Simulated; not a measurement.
# Simulated STM of CN on 1T-SnS2, other site, part 3 of 3

What would an STM show on CN on 1T-SnS2, other site at several biases?

Plane-wave DFT, PBE-D3(BJ), built-in PAW (the session's first sound run).

So far. Step 2 (Relaxation): The gap is 0.06 eV.

### 3. Images and spectra (continued)

Level of this step: plane-wave DFT, PBE-D3(BJ), built-in PAW; Tersoff-Hamann images.

Projected DOS per atom over height of the atomic layer and energy from the Fermi level. Layers: S9 Sn9 S9 C N from below.

Values in states/eV, 22 rows by 5 columns, each cell a mean:
```
0.04 0.16 0.03 0.01 0.01
0.02 0.08 0.02 0.01 0.00
0.00 0.00 0.00 0.00 0.00
0.00 0.00 0.00 0.00 0.00
0.69 0.89 0.69 0.31 0.15
0.42 0.54 0.42 0.11 0.12
0.27 0.35 0.27 0.13 0.06
0.02 0.02 0.02 0.01 0.00
0.01 0.01 0.01 0.09 0.03
0.05 0.04 0.08 0.66 0.21
0.05 0.02 0.08 0.48 0.15
1.30 0.03 1.42 0.63 2.01
2.53 0.11 2.55 0.14 0.26
1.22 0.15 1.11 0.28 0.71
0.71 0.20 0.49 1.54 2.51
0.72 0.28 0.66 0.93 1.79
1.17 0.60 1.18 0.43 0.76
0.71 0.47 0.70 0.41 0.38
0.61 0.43 0.58 0.47 0.45
0.48 0.37 0.49 0.37 0.24
0.54 0.50 0.55 0.25 0.12
0.28 0.29 0.32 0.33 0.11
```
Columns: height of the atomic layer (Å) from 8.48 to 14.0 (not evenly spaced); rows upwards: energy from the Fermi level (eV) from -4.97 to 3.92.

Site moment by element, in μB:

| element | atoms | mean | spread (r.m.s.) | least | largest |
| --- | --- | --- | --- | --- | --- |
| S | 18 | 0.018 | 0.014 | -0.003 | 0.043 |
| Sn | 9 | 0.005 | 0.005 | 0.001 | 0.012 |
| C | 1 | 0.100 | 0.000 | 0.100 | 0.100 |
| N | 1 | 0.030 | 0.000 | 0.030 | 0.030 |

The atoms farthest from the mean of their element:

| atom | x, y, z (Å) | site moment (μB) |
| --- | --- | --- |
| S22 | 3.70, 2.13, 11.44 | 0.043 |
| S19 | 0.00, 2.13, 11.44 | 0.043 |
| S21 | -3.70, 8.55, 11.44 | 0.043 |
| S8 | 7.40, 4.27, 8.47 | -0.003 |
| S6 | 1.85, 7.48, 8.49 | 0.001 |
| S24 | 0.00, 8.55, 11.44 | 0.005 |
| S27 | 3.70, 8.55, 11.44 | 0.005 |
| S23 | 1.85, 5.34, 11.44 | 0.005 |

Spin density in the ca plane at fractional y = 0.110, with atoms of S and C and N within 0.2 Å of it.

Values in e/Å³, 13 rows by 16 columns, each cell a mean:
```
0.00 0.00 0.00 0.00 0.00 0.00 0.00 0.00 0.00 0.00 0.00 0.00 0.00 0.00 0.00 0.00
0.00 0.00 0.00 0.00 0.00 0.00 0.00 0.00 0.00 0.00 0.00 0.00 0.00 0.00 0.00 0.00
0.00 0.00 0.00 0.00 0.00 0.00 0.00 0.00 0.00 0.00 0.00 0.00 0.00 0.00 0.00 0.00
0.00 0.00 0.00 0.00 0.00 0.00 0.00 0.00 0.00 0.00 0.00 0.00 0.00 0.00 0.00 0.00
0.00 0.00 0.00 0.00 0.00 0.00 0.00 0.00 0.00 0.00 0.00 0.00 0.00 0.00 0.00 0.00
0.00 0.00 0.00 0.00 0.00 0.00 0.00 0.00 0.00 0.00 0.00 0.00 0.00 0.00 0.00 0.00
0.00 0.00 0.00 0.00 0.00 0.00 0.00 0.00 0.00 0.00 0.00 0.00 0.00 0.00 0.00 0.00
0.00 0.00 0.00 0.00 0.00 0.00 0.00 0.00 0.00 0.00 0.00 0.00 0.00 0.00 0.00 0.00
0.00 0.00 0.00 0.00 0.00 0.00 0.00 0.00 0.00 0.00 0.00 0.00 0.00 0.00 0.00 0.00
0.00 0.00 0.00 0.00 0.00 0.00 0.00 0.00 0.00 0.11 0.09 0.04 0.02 0.00 0.00 0.00
0.00 0.00 0.00 0.00 0.00 0.00 0.00 0.00 0.00 0.11 0.10 0.05 0.02 0.00 0.00 0.00
0.00 0.00 0.00 0.00 0.00 0.00 0.00 0.00 0.00 0.00 0.00 0.00 0.00 0.00 0.00 0.00
0.00 0.00 0.00 0.00 0.00 0.00 0.00 0.00 0.00 0.00 0.00 0.00 0.00 0.00 0.00 0.00
```
Columns run along c (16.0 Å, from fractional 0.12 to 0.81 of the cell), rows up along a (11.1 Å). Atoms in or near the plane, at fractional coordinates: S at (0.37, 0.22), S at (0.37, 0.55), S at (0.37, 0.89), C at (0.56, 0.22), N at (0.61, 0.22).

Band density in the ca plane at fractional y = 0.110, with atoms of S and C and N within 0.2 Å of it.

Values in Å⁻³, 13 rows by 16 columns, each cell a mean:
```
0.00 0.00 0.01 0.04 0.01 0.00 0.00 0.00 0.00 0.00 0.00 0.00 0.00 0.00 0.00 0.00
0.00 0.00 0.04 0.03 0.01 0.00 0.00 0.00 0.00 0.00 0.00 0.00 0.00 0.00 0.00 0.00
0.00 0.00 0.02 0.02 0.00 0.00 0.01 0.00 0.00 0.00 0.00 0.00 0.00 0.00 0.00 0.00
0.00 0.00 0.00 0.00 0.00 0.01 0.01 0.00 0.00 0.00 0.00 0.00 0.00 0.00 0.00 0.00
0.00 0.00 0.02 0.02 0.00 0.00 0.01 0.00 0.00 0.00 0.00 0.00 0.00 0.00 0.00 0.00
0.00 0.00 0.04 0.03 0.01 0.00 0.00 0.00 0.00 0.00 0.00 0.00 0.00 0.00 0.00 0.00
0.00 0.00 0.01 0.04 0.01 0.00 0.00 0.00 0.00 0.00 0.00 0.00 0.00 0.00 0.00 0.00
0.00 0.00 0.00 0.00 0.00 0.01 0.02 0.00 0.00 0.00 0.00 0.00 0.00 0.00 0.00 0.00
0.00 0.00 0.00 0.01 0.00 0.00 0.02 0.01 0.03 0.01 0.00 0.00 0.00 0.00 0.00 0.00
0.00 0.00 0.01 0.02 0.00 0.00 0.03 0.18 0.30 0.09 0.00 0.00 0.00 0.00 0.00 0.00
0.00 0.00 0.01 0.02 0.00 0.00 0.03 0.18 0.30 0.09 0.00 0.00 0.00 0.00 0.00 0.00
0.00 0.00 0.00 0.01 0.00 0.00 0.02 0.01 0.03 0.01 0.00 0.00 0.00 0.00 0.00 0.00
0.00 0.00 0.00 0.00 0.00 0.01 0.02 0.00 0.00 0.00 0.00 0.00 0.00 0.00 0.00 0.00
```
Columns run along c (16.0 Å, from fractional 0.24 to 0.93 of the cell), rows up along a (11.1 Å). Atoms in or near the plane, at fractional coordinates: S at (0.37, 0.22), S at (0.37, 0.55), S at (0.37, 0.89), C at (0.56, 0.22), N at (0.61, 0.22).

Band density in the ca plane at fractional y = 0.110, with atoms of S and C and N within 0.2 Å of it.

Ten steps, logarithmic in the rise over the least value, from '0' (0.0 Å⁻³) to '9' (1.2 Å⁻³), each cell a mean:
```
00001345665421122321100000000000000000000000
00012467667541001111000000000000000000000000
00012477457642000110000000000000000000000000
00012467677531011111000000000000000000000000
00001245565421223322100000000000000000000000
00000122333212344443210000000000000000000000
00000011111112455543210000000000000000000000
00000123333212344443110000000000000000000000
00001245565421123322100000000000000000000000
00012467677641011111000000000000000000000000
00012477557642000110000000000000000000000000
00012467767531011111000000000000000000000000
00001245555421123322100000000000000000000000
00000123333212344443100000000000000000000000
00000011111112345543100000000000000000000000
00000123333212344432112222100000000000000000
00001345665421122223445554310000000000000000
00012467777642001246777898521000000000000000
00012477557642001257888999631000000000000000
00012467777642011246777888521000000000000000
00001245665421123223344554310000000000000000
00000122333212344432112221100000000000000000
00000011111112345543100000000000000000000000
00000123333212344432100000000000000000000000
```
Columns run along c (16.0 Å, from fractional 0.24 to 0.93 of the cell), rows up along a (11.1 Å). Atoms in or near the plane, at fractional coordinates: S at (0.37, 0.22), S at (0.37, 0.55), S at (0.37, 0.89), C at (0.56, 0.22), N at (0.61, 0.22).

Over the biases and setpoints the corrugation runs from 1.8 to 2.3 Å.

### 4. A changed input

A run with a changed input: it repeats the earlier run that gave the images with kpoints.mp_grid.grid from [6, 6, 1] to [2, 2, 1]; its output block differs too.

The input, input.yaml:

```yaml
crystal:
  lattice:
    - [11.1, 0.0, 0.0]
    - [-5.55, 9.612881982, 0.0]
    - [0.0, 0.0, 23.0499658408]
  atoms:
    - { symbol: S, position: [0.2222222222, 0.1111111111, 0.368764104] }
    - { symbol: S, position: [0.2235729032, 0.445130971, 0.3679214566] }
    - { symbol: S, position: [0.2235729032, 0.7784419321, 0.3679214566] }
    - { symbol: S, position: [0.5548914012, 0.1097604302, 0.3679214566] }
    - { symbol: S, position: [0.5548914012, 0.445130971, 0.3679214566] }
    - { symbol: S, position: [0.5555555556, 0.7777777778, 0.3683838387] }
    - { symbol: S, position: [0.8882023623, 0.1097604302, 0.3679214566] }
    - { symbol: S, position: [0.8888888889, 0.4444444444, 0.3672461936] }
    - { symbol: S, position: [0.8882023623, 0.7784419321, 0.3679214566] }
    - { symbol: Sn, position: [-0.000921413, -0.0004607065, 0.4320296923] }
    - { symbol: Sn, position: [-0.0004087524, 0.3337420858, 0.4310984456] }
    - { symbol: Sn, position: [-0.0004087524, 0.6658491618, 0.4310984456] }
    - { symbol: Sn, position: [0.3337940398, -0.0004607065, 0.4320296923] }
    - { symbol: Sn, position: [0.3337940398, 0.3342547463, 0.4320296923] }
    - { symbol: Sn, position: [0.3336669173, 0.6668334587, 0.4324185521] }
    - { symbol: Sn, position: [0.6664998747, -0.000333584, 0.4324185521] }
    - { symbol: Sn, position: [0.6674841715, 0.3337420858, 0.4310984456] }
    - { symbol: Sn, position: [0.6664998747, 0.6668334587, 0.4324185521] }
    - { symbol: S, position: [0.1112775771, 0.2220557563, 0.4961343252] }
    - { symbol: S, position: [0.1107553208, 0.5553776604, 0.4954673312] }
    - { symbol: S, position: [0.1112775771, 0.8892218208, 0.4961343252] }
    - { symbol: S, position: [0.4441115126, 0.2220557563, 0.4961343252] }
    - { symbol: S, position: [0.4443706978, 0.5554080623, 0.4962169292] }
    - { symbol: S, position: [0.4443706978, 0.8889626355, 0.4962169292] }
    - { symbol: S, position: [0.7779556729, 0.2225780125, 0.4954673312] }
    - { symbol: S, position: [0.7779556729, 0.5553776604, 0.4954673312] }
    - { symbol: S, position: [0.777925271, 0.8889626355, 0.4962169292] }
    - { symbol: C, position: [0.2222222222, 0.1111111111, 0.5581020421], spin: 1.0 }
    - { symbol: "N", position: [0.2222222222, 0.1111111111, 0.6090725031] }
magnetization:
  spin_polarized: true
kpoints:
  mp_grid: { grid: [2, 2, 1] }
hamiltonian:
  xc: pbe
  dispersion: d3bj
scf:
  occupations: { method: fermi_dirac, width: 0.05 }
  convergence: { dr2_threshold: 1.0e-09 }
  n_extra_bands: 40
efield:
  axis: 3
  dipole_correction: true
  ramp_position: 0.97
  ramp_width: 0.06
output:
  band_densities: [{ e_range: [-2.0, 0] }, { e_range: [0, 2.0] }]
  write_potential: true
  write_density: true
  volumetric_format: npy
```

Launch:

```bash
$ dft run input.yaml --threads 4 --pin off --max-ram 12288MiB --backend cpu --events-out ev --progress --plain --runs-dir out
```

Numbers of over 12 decimals in the logs are rounded to 6 here.

Log:

```text
[...]
Crystal: 29 atoms, lattice volume = 2459.500 Å³
Basis set: ecut = 420 eV, 47987 PW (Γ)
Bands: 162, of which v1, the nominal top of the filled ones, is band 122 counted from 1 (121 counted from 0)
Symmetry: 6 space group operations
k-points: 2 of 4
[...]
Starting moments: Σ|m| = 1 μB on 1 of 29 sites
[...]
SCF iter   1: F=—  HF=-71109.765000 eV  |F-HF|=—  |Δ(HF+E_count)|=         —  Δρ=1.40e-2 (↑1.26e-2 ↓1.40e-2)  dr2=2.58e1  dr2_m=1.64e-1  M=0.652 μB ∫|m|=0.834 μB  β_m=0.30  ethr=3.10e-3  p=-0.000 e·Å  D=-8.23e-9 V/Å  ΔV_dip=0.00 eV  dr2_dipole=3.06e-1  V_vac-E_F(+/−)=7.31/7.31 eV  ⟨swp⟩=7.0  Hψ=3090  notcnv=0  defer=42
[...]
SCF iter  18: F=-71102.571871 eV  HF=-71102.571871 eV  |F-HF|=5.38e-10  |Δ(HF+E_count)|=   1.94e-9  Δρ=5.39e-8 (↑5.39e-8 ↓5.39e-8)  dr2=1.78e-10  dr2_m=4.53e-12  M=0.712 μB ∫|m|=0.809 μB  ethr=1.00e-12  p=-0.486 e·Å  D=-3.57e-2 V/Å  ΔV_dip=0.82 eV  dr2_dipole=3.05e-14  V_vac-E_F(+/−)=6.99/6.17 eV  ⟨swp⟩=3.0  Hψ=1362  notcnv=0
SCF 1 converged in 18 iterations: F = -71102.571871 eV  dr2 = 1.78e-10
[...]
this state was not tested for a lower state beside it, because the mixer in use, unlike msr1, does not test its closes by its own steps (another_mixer; see scf.mixing.algorithm and scf.lower_state_search)
SCF converged after 18 iterations
Magnetization: 0.7116 μB (121.8558 up, 121.1442 down)
Absolute magnetization: 0.8110 μB (∫|ρ↑−ρ↓|, with the PAW one-centre terms)
[...]
Per-site moments (μB) at R_I (Å): [(0.00659508, 1.069943), (0.012208, 1.067797), (0.012208, 1.067797), (0.012208, 1.067797), (0.012208, 1.067797), (-0.000169515, 1.069975), (0.012208, 1.067797), (-0.00317309, 1.067410), (0.012208, 1.067797), (0.00100807, 1.067797), (0.00975355, 1.067410), (0.00975355, 1.067410), (0.00100807, 1.067797), (0.00100807, 1.067797), (0.00115023, 1.068024), (0.00115023, 1.068024), (0.0097535 [...]
Free energy (F): -71102.571871 eV
[...]
Internal energy: -71102.542720 eV  (E = F + TS)
E sigma→0 (E₀):  -71102.557296 eV
Entropy (-TS):   -0.029151 eV (-1.005 meV/atom)
Fermi energy:    -3.168462 eV
Dipole field:    D = -0.035729 V/Å  (p = -0.485630 e·Å, saw-weighted, corrected)
Work function:   Φ+ = 6.9947 eV   Φ− = 6.1711 eV
[...]
--- Band table (eV) ---
  k-point 0 ↑: bands = [... 118 lower, -3.9288, -3.8185, -3.8185, -3.4851, -1.7669, -1.7669, -1.7308, -1.7308, ... 36 higher]
  k-point 1 ↑: bands = [... 118 lower, -3.8748, -3.8448, -3.7529, -3.2404, -2.0561, -1.4204, -1.3956, -1.3819, ... 36 higher]
  k-point 0 ↓: bands = [... 118 lower, -3.9159, -3.7775, -3.7775, -3.1781, -1.7530, -1.7530, -1.7212, -1.7212, ... 36 higher]
  k-point 1 ↓: bands = [... 118 lower, -3.8323, -3.8308, -3.7157, -2.9369, -1.9914, -1.4047, -1.3845, -1.3731, ... 36 higher]
--- Band densities, each state counted as filled ---
  window                                       electrons  max residual (eV)  cut levels
  e_range: [-2, 0]                 24.250000 + 23.500000             2.6e-6           0
  e_range: [0, 2]                    5.250000 + 5.250000             4.9e-4           0
```

Run time: 36 s. Hardware: 4 threads of AMD EPYC 9R14 (Zen 4), shared host; peak memory 6.8 GiB.

| quantity | this run | earlier run | difference |
| --- | --- | --- | --- |
| dipole along the normal (e·Å) | -0.4856 | -0.4846 | -0.0010 |
| total moment (μB) | 0.7116 | 0.9004 | -0.19 |
| decay constant at -2 V (Å⁻¹) | 1.596 | 1.596 | -7.0e-5 |
| corrugation at -2 V, setpoint from 3.5 Å (Å) | 2.233 | 2.157 | 0.076 |
| corrugation at -2 V, setpoint from 3.5 Å, polarised tip (Å) | 2.246 | 2.172 | 0.073 |
| decay constant at +2 V (Å⁻¹) | 1.381 | 1.376 | 0.0050 |
| corrugation at +2 V, setpoint from 3.5 Å (Å) | 1.989 | 2.063 | -0.074 |

What moves beyond 0.01 in its unit (for the dipole 0.5 % and 5e-5 e·Å, for corrugations under 0.1 Å a tenth of their size): total moment (-0.189 μB), corrugation at -2 V, setpoint from 3.5 Å (+0.0759 Å), corrugation at +2 V, setpoint from 3.5 Å (-0.0744 Å) and corrugation at -2 V, setpoint from 3.5 Å, polarised tip (+0.0735 Å).

The change shows in the results, which are not taken further.

### 5. Varying the input

This step: plane-wave DFT, PBE-D3(BJ), built-in PAW; Tersoff-Hamann images, but for the change named below.

Another changed input: it repeats the earlier run that gave the images with total_charge to -1 and magnetization from spin_polarized: true removed; its output block differs too.

Changes to input.yaml since step 4:

```diff
@@ -33,8 +33,6 @@
     - { symbol: S, position: [0.777925271, 0.8889626355, 0.4962169292] }
-    - { symbol: C, position: [0.2222222222, 0.1111111111, 0.5581020421], spin: 1.0 }
+    - { symbol: C, position: [0.2222222222, 0.1111111111, 0.5581020421] }
     - { symbol: "N", position: [0.2222222222, 0.1111111111, 0.6090725031] }
-magnetization:
-  spin_polarized: true
 kpoints:
-  mp_grid: { grid: [2, 2, 1] }
+  mp_grid: { grid: [6, 6, 1] }
 hamiltonian:
@@ -56 +54,2 @@
   volumetric_format: npy
+total_charge: -1
```

Log:

```text
Error: efield: with total_charge ≠ 0 without external_charges — the saw-weighted dipole of a charged cell depends on the ramp position (the isolated-slab reference a dipole correction restores does not exist for a charged slab), so the field energy is ill-defined under the jellium convention; neutralise the cell or drop the efield: block, which crystal.periodic lets a charged slab do
```

Elapsed: 0.04 s, on 4 threads; peak memory 0.042 GiB.

The program refused the input before any cycle.

The program's message: “Error: efield: with total_charge ≠ 0 without external_charges — the saw-weighted dipole of a charged cell depends on the ramp position (the isolated-slab reference a dipole correction restores does no …”

### 6. Results

* filled states, sample bias -2 V, setpoint the mean density at 3.5 Å: corrugation 2.2 Å, highest over N
* filled states, sample bias -3 V, setpoint the mean density at 3.5 Å: corrugation 2.3 Å, highest over N
* empty states, sample bias +2 V, setpoint the mean density at 3.5 Å: corrugation 2.1 Å, highest over N
* empty states, sample bias +3 V, setpoint the mean density at 3.5 Å: corrugation 1.8 Å, highest over N

What this shows: The bright spots lie over N in the filled states and over N in the empty states, with corrugations from 1.8 to 2.3 Å. Between 3 and 5 Å the density falls as exp(−2κz) with κ from 1.33 to 1.63 Å⁻¹, so the current drops by a factor of 14 to 26 per ångström. A spin-polarised tip changes the corrugation; over all biases run the largest change is from 2.1 to 1.9 Å. Biases count from the Fermi level of the run, which lies in the gap, so windows that don't reach a band edge give no image. The Tersoff-Hamann model takes an s-wave tip and leaves out forces between tip and sample. The in-plane cell was held at the value typed in, not relaxed, and the relaxation gained so much energy that the layers are far from their start; the cell may be too small for them. The magnetic order is the one reached from the typed start; other orders were not compared. Spin-orbit coupling is left out, which matters for the bands of elements this heavy.

[Logs are printed without paths, hosts, clocks, repeated set-up lines and the standing remarks that a program may print on its own settings, such as how far it seeks lower states.]

[Hosts, paths, dates, database ids (printed as entryN), source tags and the programs' standing remarks are cut or masked in the printed files.]
